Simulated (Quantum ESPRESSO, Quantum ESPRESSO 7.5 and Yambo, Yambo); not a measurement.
## How the form of the self-energy moves the gap of BiTeBr (1T monolayer (Janus))

How much does the gap of BiTeBr (1T monolayer (Janus)) depend on the approximation to the self-energy?

Method: PBE and many-body steps on it, plane waves, in Quantum ESPRESSO 7.5 and Yambo 5.3.0.

**1. The starting structure**

The cell holds 3 atoms: 1 Bi, 1 Te and 1 Br. Its edges and angles: a = 4.349 Å, b = 4.349 Å, c = 16.000 Å, α = 90.0°, β = 90.0°, γ = 120.0°. Vacuum lies along c.

The structure was relaxed with PBE. The runs that relaxed it are not among those shown. Spin-orbit coupling is left out unless a step names it.

**2. Empty states on the mesh, 6×6×1 mesh, 380 bands**

This step: Quantum ESPRESSO 7.5; DFT, PBE, plane waves, norm-conserving pseudopotentials.

The sums over transitions need many empty states on a uniform mesh; this step solves for them.

Contents of pw.in:

```
&control
  calculation = 'nscf'
  prefix = 'x'
  outdir = 'o'
  pseudo_dir = 'pseudo'
/
&system
  ibrav = 0
  nat = 3
  ntyp = 3
  ecutwfc = 88.0
  nbnd = 380
  force_symmorphic = .true.
/
&electrons
  conv_thr = 1e-9
  electron_maxstep = 80
  diago_full_acc = .true.
  diago_thr_init = 5e-6
/
ATOMIC_SPECIES
  Bi 208.98 Bi.upf
  Te 127.6 Te.upf
  Br 79.904 Br.upf
CELL_PARAMETERS angstrom
  4.3492585185 -0.0000000001 0.0000000000
  -2.1746292591 3.7665683647 0.0000000000
  0.0000000000 0.0000000000 16.0000000000
ATOMIC_POSITIONS crystal
  Bi 0.0000000000 0.0000000000 0.5014237274
  Te 0.3333333333 0.6666666667 0.6107572667
  Br 0.6666666667 0.3333333333 0.3878190059
K_POINTS automatic
  6 6 1 0 0 0
```

Run with:

```
$ OMP_NUM_THREADS=1 mpirun -n 8 pw.x -nk 4 -in pw.in > pw.out
```

Log:

```text
Program PWSCF v.7.5 starts

     This program is part of the open-source Quantum ESPRESSO suite
     for quantum simulation of materials; please cite
         "P. Giannozzi et al., J. Phys.:Condens. Matter 21 395502 (2009);
         "P. Giannozzi et al., J. Phys.:Condens. Matter 29 465901 (2017);
         "P. Giannozzi et al., J. Chem. Phys. 152 154105 (2020);
     in publications or presentations arising from this work. More details at

     Atomic positions and unit cell read from directory:
     o/x.save/

     Message from routine setup:
[...]
18.0265  18.1372  18.3894  18.8417  19.2005  19.4555  19.8134  19.8317
     [... 36 further rows ...]
    67.5369  67.6670  67.8105  67.8644  67.8762  68.1304  68.2306  68.2560
    68.5568  68.7054  68.7615  68.9448

          k =-0.0000-0.5774 0.0000 ( 24662 PWs)   bands (ev):

     [... further k-points ...]

     highest occupied, lowest unoccupied level (ev):    -0.7034    0.9401

     XML data file, pseudopotentials, collected wavefunctions

=------------------------------------------------------------------------------=
   JOB DONE.
=------------------------------------------------------------------------------=
```

It took 2.6 min on 8 MPI ranks of Arm Neoverse V2, shared host; peak memory 3.7 GiB.

This step gave:

* gap: 1.644 eV
* k of the valence top: 0, 0.1667, 0
* k of the conduction bottom: 0, 0, 0
* least direct gap: 1.818 eV
* k points computed: 7
* lowest point of the top converged band, above the valence top: 69.5591 eV

On this mesh the gap is 1.644 eV.

The density comes from a self-consistent run that is not shown.

**3. Conversion and set-up**

This step: Yambo 5.3.0; conversion and set-up on PBE, plane waves, norm-conserving pseudopotentials.

The states are converted to the many-body program's format and the q mesh is built.

Run with:

```
$ (cd o/x.save; p2y > p2y.log; mv SAVE ../..); yambo > setup.log
```

Log:

```text
 Yambo, version 5.3.0

 [02] CORE Variables Setup
 =========================

  [02.01] Unit cells
  ==================

  Cell kind             :  HCP
  Atoms in the cell     :  Bi  Te  Br
  number of Bi atoms    :  1
  number of Te atoms    :  1
  number of Br atoms    :  1

  List of atomic masses
  Mass of Bi    :  208.9800
  Mass of Te    :  127.6000
  Mass of Br    :  79.90400

  List of atomic coordinates    : [cc]
  Bi1       :   0.00000   0.00000  15.16086  order 1
  Te1       : -0.22197E-09   4.7452       18.467      order 2
[...]
BZ  Q-points                                      :   36

 K/Q-points units:
 rlu = crystal or reduced units; cc = cartesian coordinates; iku = interal k-units

 Q [1]          [rlu]:  0.000000  0.000000  0.000000
 Q [2]          [rlu]: -0.27545E-17  0.16667       0.0000
 Q [3]          [rlu]: -0.55089E-17  0.33333       0.0000
 Q [4]          [rlu]:  0.82634E-17 -0.50000       0.0000
 Q [5]          [rlu]:  0.166667  0.166667  0.000000
 Q [6]          [rlu]:  0.166667  0.333333  0.000000
 Q [7]          [rlu]:  0.333333  0.333333  0.000000

  [03.01] X indexes
  =================

   [03.01.01] Sigma indexes
   ========================

 [06] Game Over & Game summary
```

**4. G0W0, Godby-Needs plasmon pole**

G0W0 replaces the xc potential by the self-energy, built once from these orbitals. Only a window of levels is corrected, while the sums run over the empty bands that the input names.

This step: G0W0 on PBE, plane waves, norm-conserving pseudopotentials.

Contents of gw2.in:

```
HF_and_locXC
gw0
dyson
ppa
em1d
rim_cut
rim_w
RandQpts= 3000000
RandGvec= 100 RL
CUTGeo= "slab z"
RandGvecW= 9 RL
EXXRLvcs= 88 Ry
VXCRLvcs= 352 Ry
Chimod= "HARTREE"
% BndsRnXp
 1 | 194 |
%
NGsBlkXp= 8 Ry
% LongDrXp
 1 | 1 | 0 |
%
% GbndRnge
 1 | 194 |
%
DysSolver= "n"
ExtendOut
PPAPntXp= 27.21138 eV
% QPkrange
 2 | 2 | 31 | 34 |
 1 | 1 | 31 | 34 |
%
```

Run with:

```
$ OMP_NUM_THREADS=1 mpirun -n 8 yambo -F gw2.in -J gw2 -C gw2 > gw2.log
```

Log:

```text
 Yambo, version 5.3.0

 [02] CORE Variables Setup
 =========================

  [... cell, symmetries and grids as in the set-up ...]

  [02.05] Energies & Occupations
  ==============================

  [X] === General ===
  [X] Electronic Temperature                        :  0.000000  0.000000 [eV K]
  [X] Bosonic    Temperature                        :  0.000000  0.000000 [eV K]
  [X] Finite Temperature mode                       : no
  [X] El. density                                   :  0.24417E+24 [cm-3]
  [X] Fermi Level                                   : -0.703440 [eV]

  [X] === Gaps and Widths ===
  [X] Conduction Band Min                           :  1.643561 [eV]
  [X] Valence Band Max                              :  0.000000 [eV]
  [X] Filled Bands                                  :   32
  [X] Empty Bands                                   :    33   380
  [X] Direct Gap                                    :  1.818147 [eV]
  [X] Direct Gap localized at k                     :  1
  [X] Indirect Gap                                  :  1.643561 [eV]
  [X] Indirect Gap between kpts                     :  2  1
  [X] Last valence band width                       :  0.684157 [eV]
  [X] 1st conduction band width                     :  1.460528 [eV]

 [03] Transferred momenta grid and indexing
 ==========================================

 IBZ Q-points                                      :   7
 BZ  Q-points                                      :   36

 K/Q-points units:
 rlu = crystal or reduced units; cc = cartesian coordinates; iku = interal k-units

 Q [1]          [rlu]:  0.000000  0.000000  0.000000
 Q [2]          [rlu]: -0.27545E-17  0.16667       0.0000
 Q [3]          [rlu]: -0.55089E-17  0.33333       0.0000
 Q [4]          [rlu]:  0.82634E-17 -0.50000       0.0000
 Q [5]          [rlu]:  0.166667  0.166667  0.000000
 Q [6]          [rlu]:  0.166667  0.333333  0.000000
 Q [7]          [rlu]:  0.333333  0.333333  0.000000

 [04] Coloumb potential Random Integration (RIM)
 ===============================================

 Performing RIM of v_slab

  [04.01] RIM initialization
  ==========================

  * Diagonal components only detected *

  8 x (sBL volume)        :  0.031164 [a.u.]
  sBZ random points       :  3000000
  Points outside the sBZ  :  24000829
  RL volume               :  0.140237 [a.u.]
  Integrated volume       :  0.140232 [a.u.]

  [04.02] RIM integrals
  =====================

  Gamma point sphere radius             :  0.034545 [a.u.]
  Points outside the sphere             :  2398884
  [Int_sBZ(q=0) 1/q^2]*(Vol_sBZ)^(-1/3) =:  7.450187
                                 should be <:  7.795600

  Summary of Coulomb integrals for non-metallic bands |Q|[au] RIM/Bare

  Q [1] 0.100000E-4 0.955691 * Q [2] 0.147124 0.980417
  Q [5] 0.254826 1.019411 * Q [3] 0.294248 1.020134
  Q [6] 0.389254 1.016611 * Q [4] 0.441372 1.014170
  Q [7] 0.509653 1.011101
  Non-periodic chartesian directions : none
  Optical renormalization            :  30.23562 [au]
  Polarizability dimension           : length

 [05] Coloumb potential CutOffslab
 =================================

 Cut directionsZ
 Slab Cutoff:Z
 Symmetry test passed : yes

 [06] Dipoles
 ============

  [06.01] Setup: observables and procedures
  =========================================

  [WARNING] [x,Vnl] slows the Dipoles computation. To neglect it rename the ns.kb_pp file

 [07] Dynamic Dielectric Matrix (PPA)
 ====================================

 [SLK-Inversion]  Pools        :  2
 [SLK-Inversion]  BLACS grid   :  2  2

 [WR./gw2//ndb.pp]---------------------------------------------------------------
  Brillouin Zone Q/K grids (IBZ/BZ)                :    7   36    7   36
  RL vectors                                       :  28517 [WF]
  Coulomb cutoff potential                         : slab z
  Electronic Temperature                           :  0.000000 [K]
  Bosonic    Temperature                           :  0.000000 [K]
[...]
X Time ordering                                  : R
  X Hxc Kernel                                     : HARTREE
  X Drude frequency                                :  0.000000  0.000000
  X poles                                          :  100.0000 [o/o]
  RL vectors in the sum                            :  28517
  [r,Vnl] included                                 : yes
  Field direction                                  :  0.707107E-5  0.707107E-5   0.00000
  BZ energy Double Grid                            : no
  BZ energy DbGd points                            : 0
  BZ Q point size factor                           : -1.000000
  X Optical Averaged directions                    : none

 [08] Local Exchange-Correlation + Non-Local Fock
 ================================================

 [VXC] Plane waves :  197395
 [EXS] Plane waves :  24691

 QP @ state[ 1 ] K range:  1  2
 QP @ state[ 1 ] b range:   31   34

 [xc] Functional : Perdew, Burke & Ernzerhof(X)+Perdew, Burke & Ernzerhof(C)
 [xc] LIBXC used to calculate xc functional
  PP Number of Atomic Species                      :  3
  NLCC RL compoments                               :  197395
  PP Number of Atomic Species                      :  3
  NLCC RL compoments                               :  197395

 [xc] E_xc :  -49.85618 [Ha]
      E_xc :  -99.71237 [Ry]

  Local XC kind (lXC) : Perdew, Burke & Ernzerhof(X)+Perdew, Burke & Ernzerhof(C)
  Non-Local XC kind (nlXC) : Hartree-Fock

  Corrections @ K [1] :  [eV]
 <31|nlXC|31> = -14.65953 -0.44586E-17 <31|lXC|31> = -12.86751  0.18882E-15
 <32|nlXC|32> = -14.65952  0.61822E-18 <32|lXC|32> = -12.86751 -0.64359E-34
 <33|nlXC|33> = -8.060029  0.18362E-17 <33|lXC|33> = -11.13327  0.37763E-15
 <34|nlXC|34> = -8.872360  0.39884E-17 <34|lXC|34> = -12.15704  0.37763E-15

  Corrections @ K [2] :  [eV]
 <31|nlXC|31> = -15.28943  0.21150E-17 <31|lXC|31> = -13.03837  0.94408E-16
 <32|nlXC|32> = -15.13268  0.19548E-17 <32|lXC|32> = -13.03185 -0.94408E-16
 <33|nlXC|33> = -8.267625  0.17739E-17 <33|lXC|33> = -11.38558 -0.18882E-15
 <34|nlXC|34> = -9.020184 -0.38648E-18 <34|lXC|34> = -12.43889  0.18882E-15

 [09] Dyson equation: Newton solver
 ==================================

  [09.01] RIM-W interpolation
  ===========================

  [WARNING] RIM-W works only for 2D semiconductors with slab cutoff
  Found compatible q grid: 2D
  q_min[ 1 ]:  0.16667      0.49973E-11   0.0000     [rlu]
   0.166667  0.083333  0.000000 [iku]
  q_min[ 2 ]:  0.27545E-17  0.16667       0.0000     [rlu]
   0.44249E-11  0.16667       0.0000     [iku]
  G-vectors :   9
  G-vectors loaded:   61
  Number of interpolated frequencies:  2

  Evaluating coefficients q = 0
  Evaluating coefficients q = 0

  [09.02] RIM-W integrals
  =======================

  8 x (sBL volume)        :  0.031164 [a.u.]
  sBZ random points       :  3000000
  Points outside the sBZ  :  24000829
  RL volume               :  0.140237 [a.u.]
  Integrated volume       :  0.140232 [a.u.]

  [09.03] RIM integrals
  =====================

  Comparison between head Wc = W - v averages: < Wc > [au] RIM-W/RIM

   < -Wc [Q = 1] > 0.288281E-1 0.364872E-4 * < -Wc [Q = 2] > 0.005118 0.004975
   < -Wc [Q = 3] > 0.100318E-2 0.986478E-3 * < -Wc [Q = 4] > 0.349004E-3 0.345804E-3
   < -Wc [Q = 5] > 0.001444 0.001416 * < -Wc [Q = 6] > 0.486087E-3 0.480798E-3
   < -Wc [Q = 7] > 0.231360E-3 0.229366E-3

  Comparison between head Wc = W - v averages: < Wc > [au] RIM-W/RIM

   < -Wc [G = 1,G`=0] > 0.288281E-1 0.364872E-4 * < -Wc [G = 2,G`=0] >-0.001489 0.000000
   < -Wc [G = 3,G`=0] >-0.001488 0.000000 * < -Wc [G = 4,G`=0] >-0.229330E-4  0.00000
   < -Wc [G = 5,G`=0] >-0.229634E-4  0.00000 * < -Wc [G = 6,G`=0] > 0.121774E-3  0.00000
   < -Wc [G = 7,G`=0] > 0.121807E-3  0.00000 * < -Wc [G = 8,G`=0] >-0.141319E-4  0.00000
   < -Wc [G = 9,G`=0] >-0.141329E-4  0.00000

 [10] G0W0 (W PPA)
 =================

 [  GW  ] Bands range     :    1  194
 [GW/PPA] G damping       :  0.100000 [eV]

 QP @ state[ 1 ] K range:  1  2
 QP @ state[ 1 ] b range:   31   34

  Sc/G bands                                       :    1  194
  Sc/G damping                                     :  0.100000 ev
  Sc bands terminator                              : no
  Sx RL components                                 :  24691

  QP @ state[ 1 ] K range                          :  1  2
  QP @ state[ 1 ] b range                          :   31   34
  GF energies kind                                 : Perdew, Burke & Ernzerhof(X)+Perdew, Burke & Ernzerhof(C)
  GF WF`s kind                                     : Perdew, Burke & Ernzerhof(X)+Perdew, Burke & Ernzerhof(C)
  Xs energies kind                                 : Perdew, Burke & Ernzerhof(X)+Perdew, Burke & Ernzerhof(C)
  Xs WF`s kind                                     : Perdew, Burke & Ernzerhof(X)+Perdew, Burke & Ernzerhof(C)

 [14] Game Over & Game summary
```

This step gave:

```
G0W0 gap on the points computed              : 2.842 eV
starting gap on the mesh                     : 1.644 eV
k of the valence top                         : 0, 0.1667, 0
k of the conduction bottom                   : 0, 0, 0
least direct G0W0 gap on the computed points : 2.877 eV
Z at the valence top                         : 0.7611
Z at the conduction bottom                   : 0.7775
```

The gap on the mesh goes from 1.64 eV to 2.84 eV, a correction of +1.20 eV.

(Continued in part 2 of 2.)

[Paths, hosts, dates, memory and timing lines, banners, echoed tables and standing remarks are left out of the program output.]

[Logs are printed without paths, hosts, clocks, repeated set-up lines and the standing remarks that a program may print on its own settings, such as how far it seeks lower states.]

[Runs of the session that timed out or met a known fault of the program may be left out.]

[Hosts, paths, dates, database ids (printed as entryN), source tags and the programs' standing remarks are cut or masked in the printed files.]
